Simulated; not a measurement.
# Cl on Sr(100): change of the work function, part 3 of 5

How does Cl on the hollow site change the work function of Sr(100) as the layer fills?

Plane-wave DFT, PBE, built-in PAW (the session's first sound run).

So far, work function, upper face (eV): step 2 (the clean slab) 2.55; step 3 (37 atoms, coverage 0.111 ML, cell 3x3) 2.58.

## 4. Adsorbate added, k-mesh 4×4×1, coverage 0.25 ML

System of this step: Cl/Sr(100). The cell holds 17 atoms: 16 Sr and 1 Cl. Its edges and angles: a = 8.598 Å, b = 8.598 Å, c = 27.681 Å, α = 90.0°, β = 90.0°, γ = 90.0°. Vacuum lies along c.

Another coverage, to see how the dipoles act on each other as their distance changes.

File input.yaml:

```yaml
crystal:
  lattice:
    - [8.5984184592, 0.0, 0.0]
    - [0.0, 8.5984184592, 0.0]
    - [0.0, 0.0, 27.6810589772]
  atoms:
    - { symbol: Sr, position: [0.25, 0.25, 0.3251320698] }
    - { symbol: Sr, position: [0.0, 0.0, 0.4349544579] }
    - { symbol: Sr, position: [0.25, 0.25, 0.5434737739] }
    - { symbol: Sr, position: [0.0, 0.0, 0.6497496673] }
    - { symbol: Sr, position: [0.25, 0.75, 0.3251320698] }
    - { symbol: Sr, position: [0.0, 0.5, 0.4349544579] }
    - { symbol: Sr, position: [0.25, 0.75, 0.5434737739] }
    - { symbol: Sr, position: [0.0, 0.5, 0.6497496673] }
    - { symbol: Sr, position: [0.75, 0.25, 0.3251320698] }
    - { symbol: Sr, position: [0.5, 0.0, 0.4349544579] }
    - { symbol: Sr, position: [0.75, 0.25, 0.5434737739] }
    - { symbol: Sr, position: [0.5, 0.0, 0.6497496673] }
    - { symbol: Sr, position: [0.75, 0.75, 0.3251320698] }
    - { symbol: Sr, position: [0.5, 0.5, 0.4349544579] }
    - { symbol: Sr, position: [0.75, 0.75, 0.5434737739] }
    - { symbol: Sr, position: [0.5, 0.5, 0.6497496673] }
    - { symbol: Cl, position: [0.25, 0.25, 0.6748679302] }
kpoints:
  mp_grid: { grid: [4, 4, 1] }
hamiltonian:
  xc: pbe
scf:
  occupations: { method: fermi_dirac, width: 0.1 }
  convergence: { dr2_threshold: 1.0e-08 }
efield:
  axis: 3
  dipole_correction: true
  ramp_position: 0.97
  ramp_width: 0.06
relax:
  f_tol: 0.02
  max_steps: 60
  constraints: [{ sites: [0, 1, 4, 5, 8, 9, 12, 13] }]
output:
  bader: true
  dos: { projected: true, e_range: [-8, 4] }
  write_potential: true
  write_density: true
  volumetric_format: npy
  elf: true
```

The run is started by

```console
> dft run input.yaml --threads 4 --pin off --max-ram 12288MiB --backend cpu --events-out ev --progress --plain --runs-dir out
```

Numbers of over 12 decimals in the logs are rounded to 6 here.

The log of the run:

```text
[...]
Crystal: 17 atoms, lattice volume = 2046.538 Å³
Basis set: ecut = 420 eV, 40085 PW (Γ), exchange–correlation on 120×120×384 points (8 copies of the dense FFT grid, shifted against one another)
Bands: 101, of which v1, the nominal top of the filled ones, is band 84 counted from 1 (83 counted from 0)
Symmetry: 8 space group operations
[...]
k-points: 6 of 16
[...]
SCF iter   1: F=—  HF=-57787.925036 eV  |F-HF|=—  |Δ(HF+E_count)|=         —  Δρ=2.48e-3  dr2=4.63e0  ethr=1.77e-3  p=0.000 e·Å  D=3.96e-5 V/Å  ΔV_dip=-0.00 eV  dr2_dipole=8.13e-1  V_vac-E_F(+/−)=2.28/2.29 eV  ⟨swp⟩=18.5  Hψ=4239  notcnv=0
[...]
SCF iter  10: F=-57787.698348 eV  HF=-57787.698348 eV  |F-HF|=1.90e-9  |Δ(HF+E_count)|=   7.54e-9  Δρ=2.56e-7  dr2=4.76e-9  ethr=5.99e-12  p=0.009 e·Å  D=7.97e-4 V/Å  ΔV_dip=-0.02 eV  dr2_dipole=1.55e-10  V_vac-E_F(+/−)=2.53/2.56 eV  ⟨swp⟩=14.8  Hψ=5671  notcnv=0
SCF 1 converged in 10 iterations: F = -57787.698348 eV  dr2 = 4.76e-9
[...]
relax step   1: F+E_penalty+E_count = -57787.69834838 eV  Δ(F+E_penalty+E_count) = +0.000e0 eV  max|allowed force component| = 2.268e-1 eV/Å  Δτ_max = 0.0000 Å  (10 SCF iters, accepted)
[...]
SCF iter   7: F=-57787.710268 eV  HF=-57787.710268 eV  |F-HF|=1.35e-9  |Δ(HF+E_count)|=   3.32e-8  Δρ=3.23e-7  dr2=5.39e-9  ethr=5.99e-12  p=0.007 e·Å  D=5.78e-4 V/Å  ΔV_dip=-0.02 eV  dr2_dipole=5.10e-12  V_vac-E_F(+/−)=2.54/2.56 eV  ⟨swp⟩=12.3  Hψ=5079  notcnv=0
SCF 2 converged in 7 iterations: F = -57787.710268 eV  dr2 = 5.39e-9
relax step   2: F+E_penalty+E_count = -57787.71026833 eV  Δ(F+E_penalty+E_count) = -1.192e-2 eV  max|allowed force component| = 2.059e-1 eV/Å  Δτ_max = 0.0355 Å  (7 SCF iters, accepted)
SCF iter   1: F=—  HF=-57787.751513 eV  |F-HF|=—  |Δ(HF+E_count)|=         —  Δρ=7.96e-4  dr2=5.23e-2  ethr=7.89e-4  p=0.007 e·Å  D=5.78e-4 V/Å  ΔV_dip=-0.02 eV  dr2_dipole=3.52e-3  V_vac-E_F(+/−)=2.54/2.56 eV  ⟨swp⟩=4.2  Hψ=1077  notcnv=0
[...]
SCF iter   9: F=-57787.746981 eV  HF=-57787.746981 eV  |F-HF|=8.08e-10  |Δ(HF+E_count)|=   7.17e-9  Δρ=2.46e-7  dr2=2.37e-9  ethr=5.99e-12  p=-0.006 e·Å  D=-5.56e-4 V/Å  ΔV_dip=0.02 eV  dr2_dipole=1.35e-10  V_vac-E_F(+/−)=2.57/2.55 eV  ⟨swp⟩=11.8  Hψ=4915  notcnv=0
SCF 3 converged in 9 iterations: F = -57787.746981 eV  dr2 = 2.37e-9
relax step   3: F+E_penalty+E_count = -57787.74698128 eV  Δ(F+E_penalty+E_count) = -3.671e-2 eV  max|allowed force component| = 1.104e-1 eV/Å  Δτ_max = 0.1951 Å  (9 SCF iters, accepted)
[...]
relax step   4: F+E_penalty+E_count = -57787.76106269 eV  Δ(F+E_penalty+E_count) = -1.408e-2 eV  max|allowed force component| = 1.837e-2 eV/Å  Δτ_max = 0.1958 Å  (9 SCF iters, accepted)
[...]
relax step   5: F+E_penalty+E_count = -57787.76265082 eV  Δ(F+E_penalty+E_count) = -1.588e-3 eV  max|allowed force component| = 7.543e-3 eV/Å  Δτ_max = 0.0540 Å  (8 SCF iters, accepted)
SCF iter   1: F=—  HF=-57787.762973 eV  |F-HF|=—  |Δ(HF+E_count)|=         —  Δρ=1.82e-4  dr2=5.84e-3  ethr=4.07e-5  p=-0.024 e·Å  D=-2.14e-3 V/Å  ΔV_dip=0.06 eV  dr2_dipole=2.02e-7  V_vac-E_F(+/−)=2.61/2.55 eV  ⟨swp⟩=3.0  Hψ=1089  notcnv=0
[...]
SCF iter   8: F=-57787.762976 eV  HF=-57787.762976 eV  |F-HF|=6.24e-9  |Δ(HF+E_count)|=   4.37e-9  Δρ=1.86e-7  dr2=5.45e-9  ethr=5.99e-12  p=-0.024 e·Å  D=-2.08e-3 V/Å  ΔV_dip=0.06 eV  dr2_dipole=2.11e-9  V_vac-E_F(+/−)=2.61/2.55 eV  ⟨swp⟩=11.8  Hψ=4963  notcnv=0
SCF 6 converged in 8 iterations: F = -57787.762976 eV  dr2 = 5.45e-9
relax step   6: F+E_penalty+E_count = -57787.76297627 eV  Δ(F+E_penalty+E_count) = -3.255e-4 eV  max|allowed force component| = 3.337e-3 eV/Å  Δτ_max = 0.0211 Å  (8 SCF iters, accepted)
[...]
SCF converged after 8 iterations
Free energy (F): -57787.762976 eV
[...]
Internal energy: -57787.130410 eV  (E = F + TS)
E sigma→0 (E₀):  -57787.446693 eV
Entropy (-TS):   -0.632566 eV (-37.210 meV/atom)
Fermi energy:    0.894111 eV
Dipole field:    D = -0.002062 V/Å  (p = -0.023317 e·Å, saw-weighted, corrected)
Work function:   Φ+ = 2.6103 eV   Φ− = 2.5532 eV
[...]
--- Forces (eV/Å), atoms counted from 1 ---
  atom   1  Sr     0.00000000     0.00000000     0.10182500
  atom   2  Sr    -0.01913039    -0.01913039    -0.09073320
  atom   3  Sr     0.00000000     0.00000000     0.00101015
  atom   4  Sr    -0.00049694    -0.00049694    -0.00142018
  atom   5  Sr     0.00000000     0.00000000     0.08643506
  atom   6  Sr    -0.01913039     0.01913039    -0.09073320
  atom   7  Sr     0.00000000     0.00000000     0.00333674
  atom   8  Sr    -0.00049694     0.00049694    -0.00142018
  atom   9  Sr     0.00000000     0.00000000     0.08643506
  atom  10  Sr     0.01913039    -0.01913039    -0.09073320
  atom  11  Sr     0.00000000     0.00000000     0.00333674
  atom  12  Sr     0.00049694    -0.00049694    -0.00142018
  atom  13  Sr     0.00000000     0.00000000     0.08497460
  atom  14  Sr     0.01913039     0.01913039    -0.09073320
  atom  15  Sr     0.00000000     0.00000000     0.00261617
  atom  16  Sr     0.00049694     0.00049694    -0.00142018
  atom  17  Cl     0.00000000     0.00000000    -0.00135902
  max |Σ_I F_I| component: 3.03e-6 eV/Å
--- Band table (eV; the first three rows and the last of 6) ---
  k-point 0: bands = [... 80 lower, 0.4822, 0.5309, 0.8727, 0.9810, 1.0471, 1.0576, 1.0576, 1.3089, ... 13 higher]
  k-point 1: bands = [... 80 lower, 0.4280, 0.5081, 0.7903, 0.8805, 1.0214, 1.0504, 1.0612, 1.2316, ... 13 higher]
  k-point 2: bands = [... 80 lower, 0.4649, 0.4781, 0.5482, 0.5824, 1.0856, 1.1026, 1.1186, 1.1388, ... 13 higher]
  k-point 5: bands = [... 80 lower, 0.8561, 0.8623, 0.8623, 1.1585, 1.4905, 1.4968, 1.4980, 1.4980, ... 13 higher]
--- Relaxed structure (6 steps of the walk, 6 accepted, 0 SCFs on fresh bases) ---
  F+E_penalty+E_count = -57787.76297627 eV   max|allowed force component| = 3.337e-3 eV/Å
  atoms:
    - { symbol: Sr, position: [0.25, 0.25, 0.325132] }
    - { symbol: Sr, position: [0.0, 0.0, 0.4349544579] }
    - { symbol: Sr, position: [0.25, 0.25, 0.539464] }
    - { symbol: Sr, position: [0.00469913, 0.00469913, 0.650832] }
    - { symbol: Sr, position: [0.25, 0.750000, 0.325132] }
    - { symbol: Sr, position: [0.0, 0.5, 0.4349544579] }
    - { symbol: Sr, position: [0.25, 0.750000, 0.543961] }
    - { symbol: Sr, position: [0.00469913, 0.495301, 0.650832] }
    - { symbol: Sr, position: [0.750000, 0.25, 0.325132] }
    - { symbol: Sr, position: [0.5, 0.0, 0.4349544579] }
    - { symbol: Sr, position: [0.750000, 0.25, 0.543961] }
    - { symbol: Sr, position: [0.495301, 0.00469913, 0.650832] }
    - { symbol: Sr, position: [0.750000, 0.750000, 0.325132] }
    - { symbol: Sr, position: [0.5, 0.5, 0.4349544579] }
    - { symbol: Sr, position: [0.750000, 0.750000, 0.544320] }
    - { symbol: Sr, position: [0.495301, 0.495301, 0.650832] }
    - { symbol: Cl, position: [0.25, 0.25, 0.692900] }
--- Bader charges: 17 sites ---
  site symbol  charge [e]  shift [e]
     0     Sr     -0.1214     0.0000
     1     Sr      0.1482     0.0000
     2     Sr      0.1915     0.0000
     3     Sr      0.0204     0.0000
     4     Sr     -0.1432     0.0000
     5     Sr      0.1482     0.0000
     6     Sr      0.2819     0.0000
     7     Sr      0.0205     0.0000
     8     Sr     -0.1432     0.0000
     9     Sr      0.1482     0.0000
    10     Sr      0.2819     0.0000
    11     Sr      0.0204     0.0000
    12     Sr     -0.1428     0.0000
    13     Sr      0.1482     0.0000
    14     Sr      0.1050     0.0000
    15     Sr      0.0205     0.0000
    16     Cl     -0.9844     0.0000
  estimated error of the sums over rays = 4.0e-4 e
```

Elapsed: 2.8 min, on 4 threads of Arm Neoverse V2, shared host; peak memory 4.1 GiB.

Relaxation path:

```tsv
step	energy less that of the first step (eV)	largest force component (eV/Å)
1	0.0000	0.2268
2	-0.0119	0.2059
3	-0.0486	0.1104
4	-0.0627	0.0184
5	-0.0643	0.0075
6	-0.0646	0.0033
```

The run keeps the 8 symmetry operations that it works with, so distortions that break them were not tested.

The atoms that moved most (Å):

```tsv
atom	dx	dy	dz	length
Cl17	0.000	0.000	0.499	0.499
Sr3	0.000	0.000	-0.111	0.111
Sr4	0.040	0.040	0.030	0.065
Sr8	0.040	-0.040	0.030	0.065
Sr12	-0.040	0.040	0.030	0.065
Sr16	-0.040	-0.040	0.030	0.065
Sr15	0.000	0.000	0.023	0.023
Sr7	0.000	0.000	0.013	0.013
```

The relaxed structure:

```
Sr Cl
1.0
     8.59842    0.00000    0.00000
     0.00000    8.59842    0.00000
     0.00000    0.00000   27.68106
Sr Cl
16 1
Direct
  0.25000 0.25000 0.32513
  0.00000 0.00000 0.43495
  0.25000 0.25000 0.53946
  0.00470 0.00470 0.65083
  0.25000 0.75000 0.32513
  0.00000 0.50000 0.43495
  0.25000 0.75000 0.54396
  0.00470 0.49530 0.65083
  0.75000 0.25000 0.32513
  0.50000 0.00000 0.43495
  0.75000 0.25000 0.54396
  0.49530 0.00470 0.65083
  0.75000 0.75000 0.32513
  0.50000 0.50000 0.43495
  0.75000 0.75000 0.54432
  0.49530 0.49530 0.65083
  0.25000 0.25000 0.69290
```

Numbers from this step:

```yaml
energy_at_zero_smearing: -57787.4467 eV
work_function_upper_face: 2.610 eV
work_function_lower_face: 2.553 eV
dipole_along_the_normal: -0.02332 e·Å
step_between_the_vacuum_levels: 0.05707 eV
```

The density of states has structure finer than the step of the table below, so its rows give means over 0.2 eV, whole bins alone (the curve runs from -8 to 0.54 eV). Peaks (eV: height): -5.53: 235.

Table of density of states by energy, zero at the Fermi level; means over each step:

energy (eV), density of states (states/eV a cell) and a bar:
```
     -5.8          0 
     -5.6         35 ##############################
     -5.4          0 
     -5.2          0 
     -5.0          0 
     -4.8          0 
     -4.6          0 
     -4.4          0 
     -4.2          0 
     -4.0          0 
     -3.8          0 
     -3.6          0 
     -3.4          0 
     -3.2          2 ##
     -3.0          2 ##
     -2.8          3 ##
     -2.6          9 #######
     -2.4          3 ###
     -2.2          2 #
     -2.0         13 ###########
     -1.8          3 ###
     -1.6          7 ######
     -1.4         11 #########
     -1.2         11 ##########
     -1.0         12 ##########
     -0.8         20 #################
     -0.6          9 ########
     -0.4         22 ##################
     -0.2         14 ############
      0.0         12 ##########
      0.2         23 ####################
      0.4         31 ##########################
```

Projected DOS per atom over height of the atomic layer and energy from the Fermi level. Layers: Sr4 Sr4 Sr4 Sr4 Cl from below.

Ten even steps from '0' (0.0 states/eV) to '9' (9.6 states/eV), each cell a mean:
```
00000
00000
00000
00000
00000
00000
00000
00000
00000
00000
00000
00000
00000
00000
00005
00009
00000
00000
00000
00000
00000
00000
```
Columns: height of the atomic layer (Å) from 9 to 19.2 (not evenly spaced); rows upwards: energy from the Fermi level (eV) from -7.96 to 0.545.

Valence density in the ca plane at fractional y = 0.250, with atoms of Sr and Cl within 0.2 Å of it. It is the smooth field of the valence electrons, not physical close to the nuclei.

Values in e/Å³, 12 rows by 16 columns, each cell a mean:
```
0.0 0.0 0.0 0.0 0.1 0.1 0.0 0.0 0.0 0.0 0.0 0.0 0.0 0.0 0.0 0.0
0.0 0.0 0.0 0.1 0.7 0.2 0.0 0.0 0.0 0.0 0.0 0.0 0.0 0.0 0.0 0.0
0.0 0.0 0.0 0.5 2.3 1.0 0.0 0.0 0.0 0.0 0.0 0.0 0.0 0.0 0.0 0.0
0.0 0.0 0.0 0.4 2.1 0.8 0.0 0.0 0.0 0.0 0.0 0.0 0.0 0.0 0.0 0.0
0.0 0.0 0.0 0.1 0.3 0.1 0.0 0.0 0.0 0.0 0.0 0.0 0.0 0.0 0.0 0.0
0.0 0.0 0.0 0.0 0.0 0.0 0.0 0.0 0.0 0.0 0.0 0.0 0.0 0.0 0.0 0.0
0.0 0.0 0.0 0.0 0.1 0.0 0.0 0.0 0.1 0.0 0.0 0.0 0.0 0.0 0.0 0.0
0.0 0.0 0.0 0.2 0.7 0.2 0.0 0.1 0.6 0.3 0.0 0.0 0.0 0.0 0.0 0.0
0.0 0.0 0.0 0.7 2.3 0.7 0.0 0.3 1.3 1.0 0.0 0.0 0.0 0.0 0.0 0.0
0.0 0.0 0.0 0.6 2.2 0.6 0.0 0.2 1.3 0.9 0.0 0.0 0.0 0.0 0.0 0.0
0.0 0.0 0.0 0.1 0.3 0.1 0.0 0.1 0.3 0.2 0.0 0.0 0.0 0.0 0.0 0.0
0.0 0.0 0.0 0.0 0.0 0.0 0.0 0.0 0.0 0.0 0.0 0.0 0.0 0.0 0.0 0.0
```
Columns run along c (16.0 Å, from fractional 0.38 to 0.96 of the cell), rows up along a (8.6 Å). Atoms in or near the plane, at fractional coordinates: Sr at (0.54, 0.25), Sr at (0.54, 0.75), Cl at (0.69, 0.25).

ELF in the ca plane at fractional y = 0.250, with atoms of Sr and Cl within 0.2 Å of it. It is the smooth field of the valence electrons, not physical close to the nuclei.

Ten even steps from '0' (0.00) to '9' (0.87), each cell a mean:
```
55433445543212356765322110000000000000000000
55544455421000124666554432100000000000000000
35655665211454211467766654311000000000000000
25666664115999730256777765421000000000000000
14666663139967961146777765431100000000000000
14666652149714971146677765432100000000000000
14666663139967961146777765431100000000000000
25666664115999720256777765421000000000000000
35655565211354211467766654211000000000000000
55544455421000124666554332100000000000000000
55433445543222356765322110000000000000000000
55433345543223467753210000000000000000000000
55444455431111246642111222110000000000000000
45555555211121113421125676531000000000000000
25666663114787311211268999863100000000000000
14667652149999830111589999985200000000000000
14677752169527950002699659986310000000000000
14677752169637950002699669986310000000000000
14667652148989830111589999975200000000000000
35666663114786311211268999863100000000000000
45555555211121113421125676531000000000000000
55444455431111246642111222100000000000000000
55433345554333567753210000000000000000000000
```
Columns run along c (16.0 Å, from fractional 0.38 to 0.96 of the cell), rows up along a (8.6 Å). Atoms in or near the plane, at fractional coordinates: Sr at (0.54, 0.25), Sr at (0.54, 0.75), Cl at (0.69, 0.25).

Electrostatic potential energy in the ca plane at fractional y = 0.250, with atoms of Sr and Cl within 0.2 Å of it. With pseudopotentials it is smooth inside the atoms' cores, unlike the true potential.

Ten even steps from '0' (-44 eV) to '9' (4 eV), each cell a mean:
```
99999999999999999999999999999999999999999999
99999999999888999999999999999999999999999999
99999999998777889999999999999999999999999999
99999999987312589999999999999999999999999999
99999999974000168999999999999999999999999999
99999999872000068999999999999999999999999999
99999999974000168999999999999999999999999999
99999999987322689999999999999999999999999999
99999999998777889999999999999999999999999999
99999999999988999999999999999999999999999999
99999999999999999999999999999999999999999999
99999999999999999999999999999999999999999999
99999999999999999999999999999999999999999999
99999999998888899999999999999999999999999999
99999999987556789999998778999999999999999999
99999999874001579999985114899999999999999999
99999999861000278999971001699999999999999999
99999999861000278999981001799999999999999999
99999999874001589999985214899999999999999999
99999999987556789999998778999999999999999999
99999999998888899999999999999999999999999999
99999999999999999999999999999999999999999999
99999999999999999999999999999999999999999999
```
Columns run along c (16.0 Å, from fractional 0.38 to 0.96 of the cell; values clipped at the 3rd and 97th percentile), rows up along a (8.6 Å). Atoms in or near the plane, at fractional coordinates: Sr at (0.54, 0.25), Sr at (0.54, 0.75), Cl at (0.69, 0.25).

The relaxation took 6 steps and lowered the energy by 0.065 eV; the largest force on the free atoms ends at 0.0033 eV/Å.

By hand: a sheet of dipoles makes a step −p/(ε₀A) in the electron's potential. With e/ε₀ = 180.95 V·Å, p = -0.02332 e·Å and A = 73.93 Å², that is −180.95 × (-0.02332) / 73.93 = +0.057 eV, and the two vacuum levels of the run differ by +0.057 eV.

The covered face has 2.61 eV, +0.06 eV against the clean one; the bare back face has moved by -0.01 eV, a measure of how thin the slab is.

## 5. The covered slab, k-mesh 4×4×1, coverage 0.5 ML

System of this step: Cl/Sr(100). The cell holds 18 atoms: 16 Sr and 2 Cl. Its edges and angles: a = 8.598 Å, b = 8.598 Å, c = 27.681 Å, α = 90.0°, β = 90.0°, γ = 90.0°. Vacuum lies along c.

Another coverage, to see how the dipoles act on each other as their distance changes.

input.yaml: that of step 4 with these lines changed.

```diff
@@ -23,2 +23,3 @@
     - { symbol: Cl, position: [0.25, 0.25, 0.6748679302] }
+    - { symbol: Cl, position: [0.75, 0.75, 0.6748679302] }
 kpoints:
@@ -45,2 +46 @@
   volumetric_format: npy
-  elf: true
```

The log of the run:

```text
[...]
Crystal: 18 atoms, lattice volume = 2046.538 Å³
Basis set: ecut = 420 eV, 40085 PW (Γ), exchange–correlation on 120×120×384 points (8 copies of the dense FFT grid, shifted against one another)
Bands: 105, of which v1, the nominal top of the filled ones, is band 87 counted from 1 (86 counted from 0)
Symmetry: 16 space group operations
[...]
2     Sr      0.1278     0.0000
     3     Sr      0.2079     0.0000
     4     Sr     -0.1445     0.0000
     5     Sr      0.1480     0.0000
     6     Sr      0.4250     0.0000
     7     Sr      0.2079     0.0000
[...]
14     Sr      0.1278     0.0000
    15     Sr      0.2079     0.0000
    16     Cl     -0.9983     0.0000
    17     Cl     -0.9983     0.0000
  estimated error of the sums over rays = 5.0e-4 e
[key lines of the parts left out:]
SCF converged after 11 iterations
Free energy (F): -58870.735742 eV
Fermi energy:    1.008139 eV
Dipole field:    D = -0.000609 V/Å  (p = -0.006889 e·Å, saw-weighted, corrected)
Work function:   Φ+ = 2.5667 eV   Φ− = 2.5498 eV
```

Wall time 2.4 min (4 threads); peak memory 4.3 GiB.

The steps of the relaxation:

```tsv
step	energy less that of the first step (eV)	largest force component (eV/Å)
1	0.0000	0.1895
2	-0.0256	0.1606
3	-0.0702	0.1293
4	-0.0916	0.0183
```

The run keeps the 16 symmetry operations that it works with, so distortions that break them were not tested.

The atoms that moved most (Å):

```tsv
atom	dx	dy	dz	length
Cl18	0.000	0.000	0.422	0.422
Cl17	0.000	0.000	0.422	0.422
Sr3	0.000	0.000	-0.088	0.088
Sr15	0.000	0.000	-0.088	0.088
Sr4	0.000	0.000	0.083	0.083
Sr16	0.000	0.000	0.083	0.083
Sr8	0.000	0.000	0.083	0.083
Sr12	0.000	0.000	0.083	0.083
```

The relaxed structure:

```xyz
18
Lattice="8.5984 0.0000 0.0000 0.0000 8.5984 0.0000 0.0000 0.0000 27.6811" Properties=species:S:1:pos:R:3
Sr    2.1496    2.1496    9.0000
Sr    0.0000    0.0000   12.0400
Sr    2.1496    2.1496   14.9561
Sr    0.0000    0.0000   18.0686
Sr    2.1496    6.4488    9.0000
Sr    0.0000    4.2992   12.0400
Sr    2.1496    6.4488   15.0832
Sr    0.0000    4.2992   18.0686
Sr    6.4488    2.1496    9.0000
Sr    4.2992    0.0000   12.0400
Sr    6.4488    2.1496   15.0832
Sr    4.2992    0.0000   18.0686
Sr    6.4488    6.4488    9.0000
Sr    4.2992    4.2992   12.0400
Sr    6.4488    6.4488   14.9561
Sr    4.2992    4.2992   18.0686
Cl    2.1496    2.1496   19.1034
Cl    6.4488    6.4488   19.1034
```

The relaxation took 4 steps and lowered the energy by 0.092 eV; the largest force on the free atoms ends at 0.018 eV/Å.

The covered face has 2.57 eV, +0.01 eV against the clean one; the bare back face has moved by -0.02 eV, a measure of how thin the slab is.

(Continued in part 4 of 5.)

[Logs are printed without paths, hosts, clocks, repeated set-up lines and the standing remarks that a program may print on its own settings, such as how far it seeks lower states.]

[Hosts, paths, dates, database ids (printed as entryN), source tags and the programs' standing remarks are cut or masked in the printed files.]

[Maps of the electrostatic potential energy from the program leave out the sawtooth potential of an applied field or a dipole correction, so their vacuum need not be flat; planar profiles and work functions include it.]

[The density of states shown here was stored with 400 of the rows of the run's finer table, so its peaks can read low, often by over a quarter, or be missed, and its means over a window can be off by a tenth or more.]
